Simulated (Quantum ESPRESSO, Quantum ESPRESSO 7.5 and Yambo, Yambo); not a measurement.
## BP (honeycomb monolayer): G0W0 with Yambo, start to end

Aim: the G0W0 gap of BP (honeycomb monolayer) on PBE, step by step.

Method: PBE and many-body steps on it, plane waves, in Quantum ESPRESSO 7.5 and Yambo 5.3.0.

Report form: the programs' logs are mostly left out.

## 1. Starting point

The cell holds 2 atoms: 1 B and 1 P. Its edges and angles: a = 3.213 Å, b = 3.213 Å, c = 14.000 Å, α = 90.0°, β = 90.0°, γ = 120.0°. Vacuum lies along c.

The structure was relaxed with PBE. The runs that relaxed it are not among those shown.

## 2. Ground state

This step: Quantum ESPRESSO 7.5; DFT, PBE, plane waves, norm-conserving pseudopotentials.

The ground-state density comes first.

File pw.in:

```
&control
  calculation = 'scf'
  prefix = 'x'
  outdir = 'o'
  pseudo_dir = 'pseudo'
/
&system
  ibrav = 0
  nat = 2
  ntyp = 2
  ecutwfc = 68.0
  nbnd = 9
  force_symmorphic = .true.
/
&electrons
  conv_thr = 1e-10
  electron_maxstep = 80
  mixing_beta = 0.5
/
ATOMIC_SPECIES
  B 10.81 B.upf
  P 30.974 P.upf
CELL_PARAMETERS angstrom
  3.2130030630 -0.0000000003 0.0000000000
  -1.6065015313 2.7825422751 0.0000000000
  0.0000000000 0.0000000000 14.0000000000
ATOMIC_POSITIONS crystal
  B 0.3333333333 0.6666666667 0.5000000000
  P 0.6666666667 0.3333333333 0.5000000000
K_POINTS automatic
  12 12 1 0 0 0
```

On the command line:

```console
$ OMP_NUM_THREADS=1 mpirun -n 8 pw.x -nk 8 -in pw.in > pw.out
```

Elapsed: 5.3 s, on 8 MPI ranks of Arm Neoverse V1, shared host; peak memory 0.63 GiB.

This step gave:

```yaml
total_energy: -268.5435 eV
gap: 0.8986 eV
k_of_the_valence_top: 0.3333, 0.3333, 0
k_of_the_conduction_bottom: 0.3333, 0.3333, 0
least_direct_gap: 0.8986 eV
```

The gap is direct, at (0.333, 0.333, 0.000).

## 3. Bands along the symmetry lines

Levels along a band path, at the cheap level, show where the edges lie and whether the meshes to come will hold them.

File pw.in:

```
&control
  calculation = 'bands'
  prefix = 'x'
  outdir = 'o'
  pseudo_dir = 'pseudo'
/
&system
  ibrav = 0
  nat = 2
  ntyp = 2
  ecutwfc = 68.0
  nbnd = 10
  force_symmorphic = .true.
/
&electrons
  conv_thr = 1e-9
  electron_maxstep = 80
  diago_full_acc = .true.
  diago_thr_init = 5e-6
/
ATOMIC_SPECIES
  B 10.81 B.upf
  P 30.974 P.upf
CELL_PARAMETERS angstrom
  3.2130030630 -0.0000000003 0.0000000000
  -1.6065015313 2.7825422751 0.0000000000
  0.0000000000 0.0000000000 14.0000000000
ATOMIC_POSITIONS crystal
  B 0.3333333333 0.6666666667 0.5000000000
  P 0.6666666667 0.3333333333 0.5000000000
K_POINTS crystal
  25
  0.00000000 0.00000000 0.00000000 1
  0.06250000 0.00000000 0.00000000 1
  0.12500000 0.00000000 0.00000000 1
  0.18750000 0.00000000 0.00000000 1
  0.25000000 0.00000000 0.00000000 1
  0.31250000 0.00000000 0.00000000 1
  0.37500000 0.00000000 0.00000000 1
  0.43750000 0.00000000 0.00000000 1
  0.50000000 0.00000000 0.00000000 1
  0.47916667 0.04166667 0.00000000 1
  0.45833333 0.08333333 0.00000000 1
  0.43750000 0.12500000 0.00000000 1
  0.41666666 0.16666666 0.00000000 1
  0.39583333 0.20833333 0.00000000 1
  0.37500000 0.25000000 0.00000000 1
  0.35416666 0.29166666 0.00000000 1
  0.33333333 0.33333333 0.00000000 1
  0.29166666 0.29166666 0.00000000 1
  0.25000000 0.25000000 0.00000000 1
  0.20833333 0.20833333 0.00000000 1
  0.16666666 0.16666666 0.00000000 1
  0.12500000 0.12500000 0.00000000 1
  0.08333333 0.08333333 0.00000000 1
  0.04166667 0.04166667 0.00000000 1
  0.00000000 0.00000000 0.00000000 1
```

Run time: 3.4 s. Hardware: 8 MPI ranks; peak memory 0.55 GiB.

This step gave:

* gap: 0.8986 eV
* k of the valence top: 0.3333, 0.3333, 0
* k of the conduction bottom: 0.3333, 0.3333, 0
* least direct gap: 0.8986 eV

The gap is 0.899 eV, as in the run before at this level.

Electronic bands along the path, in eV, zero at the top of the highest filled band; v1 is the highest filled band, c1 the lowest empty one:

```csv
point,v4,v3,v2,v1,c1,c2,c3,c4
Γ,-13.69,-4.14,-1.67,-1.67,3.76,4.66,4.66,5.08
halfway,-12.76,-4.97,-3.13,-2.86,3.54,4.96,5.12,6.26
M,-10.90,-8.32,-3.65,-1.05,1.48,2.84,7.84,8.78
halfway,-10.66,-8.12,-5.00,-0.71,1.39,4.83,7.55,8.05
K,-10.26,-7.91,-6.26,0.00,0.90,6.40,7.27,8.46
halfway,-12.46,-5.29,-3.79,-2.80,4.55,4.83,5.39,6.45
Γ,-13.69,-4.14,-1.67,-1.67,3.76,4.66,4.66,5.08
```

## 4. Empty states on the mesh, 6×6×1 mesh, 62 bands

The sums over transitions need many empty states on a uniform mesh; this step solves for them.

File pw.in:

```
&control
  calculation = 'nscf'
  prefix = 'x'
  outdir = 'o'
  pseudo_dir = 'pseudo'
/
&system
  ibrav = 0
  nat = 2
  ntyp = 2
  ecutwfc = 68.0
  nbnd = 62
  force_symmorphic = .true.
/
&electrons
  conv_thr = 1e-9
  electron_maxstep = 80
  diago_full_acc = .true.
  diago_thr_init = 5e-6
/
ATOMIC_SPECIES
  B 10.81 B.upf
  P 30.974 P.upf
CELL_PARAMETERS angstrom
  3.2130030630 -0.0000000003 0.0000000000
  -1.6065015313 2.7825422751 0.0000000000
  0.0000000000 0.0000000000 14.0000000000
ATOMIC_POSITIONS crystal
  B 0.3333333333 0.6666666667 0.5000000000
  P 0.6666666667 0.3333333333 0.5000000000
K_POINTS automatic
  6 6 1 0 0 0
```

On the command line:

```console
$ OMP_NUM_THREADS=1 mpirun -n 8 pw.x -nk 4 -in pw.in > pw.out
```

Wall time 4.2 s (8 MPI ranks); peak memory 0.56 GiB.

This step gave:

| Quantity | Value |
| --- | --- |
| gap | 0.8986 eV |
| k of the valence top | 0.3333, 0.3333, 0 |
| k of the conduction bottom | 0.3333, 0.3333, 0 |
| least direct gap | 0.8986 eV |
| k points computed | 7 |
| lowest point of the top converged band, above the valence top | 32.52 eV |

On this mesh the gap is 0.899 eV.

## 5. Conversion and set-up

This step: Yambo 5.3.0; conversion and set-up on PBE, plane waves, norm-conserving pseudopotentials.

The states are converted to the many-body program's format and the q mesh is built.

On the command line:

```console
$ (cd o/x.save; p2y > p2y.log; mv SAVE ../..); yambo > setup.log
```

## 6. Screening and self-energy, 6×6×1 mesh, 62 bands, screening to 108.8 eV

Now the one-shot GW correction: screening in the RPA, then the self-energy of the levels asked for.

This step: G0W0 on PBE, plane waves, norm-conserving pseudopotentials.

File gw1.in:

```
HF_and_locXC
gw0
dyson
ppa
em1d
rim_cut
rim_w
RandQpts= 3000000
RandGvec= 100 RL
CUTGeo= "slab z"
RandGvecW= 9 RL
EXXRLvcs= 68 Ry
VXCRLvcs= 272 Ry
Chimod= "HARTREE"
% BndsRnXp
 1 | 62 |
%
NGsBlkXp= 8 Ry
% LongDrXp
 1 | 1 | 0 |
%
% GbndRnge
 1 | 62 |
%
DysSolver= "n"
ExtendOut
PPAPntXp= 27.21138 eV
% QPkrange
 7 | 7 | 3 | 6 |
 1 | 1 | 3 | 6 |
%
```

On the command line:

```console
$ OMP_NUM_THREADS=2 mpirun -n 4 yambo -F gw1.in -J gw1 -C gw1 > gw1.log
```

Numbers from this step:

```
G0W0 gap on the points computed              : 1.844 eV
starting gap on the mesh                     : 0.8986 eV
k of the valence top                         : 0.3333, 0.3333, 0
k of the conduction bottom                   : 0.3333, 0.3333, 0
least direct G0W0 gap on the computed points : 1.844 eV
Z at the valence top                         : 0.6737
Z at the conduction bottom                   : 0.6695
```

The gap on the mesh goes from 0.90 eV to 1.84 eV, a correction of +0.95 eV.

Limits: finite bands, cutoff and mesh. v1 is the top filled band, c1 the lowest empty one. Levels before and after the correction, in eV, zero at the valence-band top of each column:

```csv
,conduction bottom,valence top
Kohn-Sham,0.90,0.00
G0W0,1.84,0.00
```

```csv
,level,energy (eV)
Kohn-Sham,(0.333 0.333 0) v2,-6.265
Kohn-Sham,(0.333 0.333 0) v1,0.000
Kohn-Sham,(0.333 0.333 0) c1,0.899
Kohn-Sham,(0.333 0.333 0) c2,6.397
G0W0,(0.333 0.333 0) v2,-6.394
G0W0,(0.333 0.333 0) v1,0.000
G0W0,(0.333 0.333 0) c1,1.844
G0W0,(0.333 0.333 0) c2,7.197
```

## 7. Where the time went

Times are wall times on the hardware named with each run, good to a factor of about two.

```csv
step,time,memory (GiB)
ground state,5.3 s,0.63
bands along the symmetry lines,3.4 s,0.55
empty states on the mesh,4.2 s,0.56
```

## 8. Outcome

```json
{
  "PBE gap": "0.90 eV, direct",
  "G0W0 gap on the mesh": "1.84 eV",
  "GW settings": "6×6×1 mesh, 62 bands, screening to 108.8 eV, Godby-Needs plasmon pole",
  "known limits": "not at the basis limit"
}
```

What this shows: G0W0 moves the gap on the mesh from 0.90 eV to 1.84 eV (+0.95 eV), with Z of 0.67 and 0.67 at the edges. Only 2 of the mesh's irreducible points were corrected, so a valley elsewhere could overtake. The dearest step here is «screening and self-energy». Bands and cutoff are finite, so the gap is not at the basis limit. The miss can reach some tenths of an eV and take either sign; the mesh is an error of its own. In the G0W0 run levels were corrected at 2 k points alone, so a gap called «on the mesh» is the least over those, and an edge elsewhere would be missed.

[Paths, hosts, dates, memory and timing lines, banners, echoed tables and standing remarks are left out of the program output.]

[Logs are printed without paths, hosts, clocks, repeated set-up lines and the standing remarks that a program may print on its own settings, such as how far it seeks lower states.]

[Runs of the session that timed out or met a known fault of the program may be left out.]

[Hosts, paths, dates, database ids (printed as entryN), source tags and the programs' standing remarks are cut or masked in the printed files.]
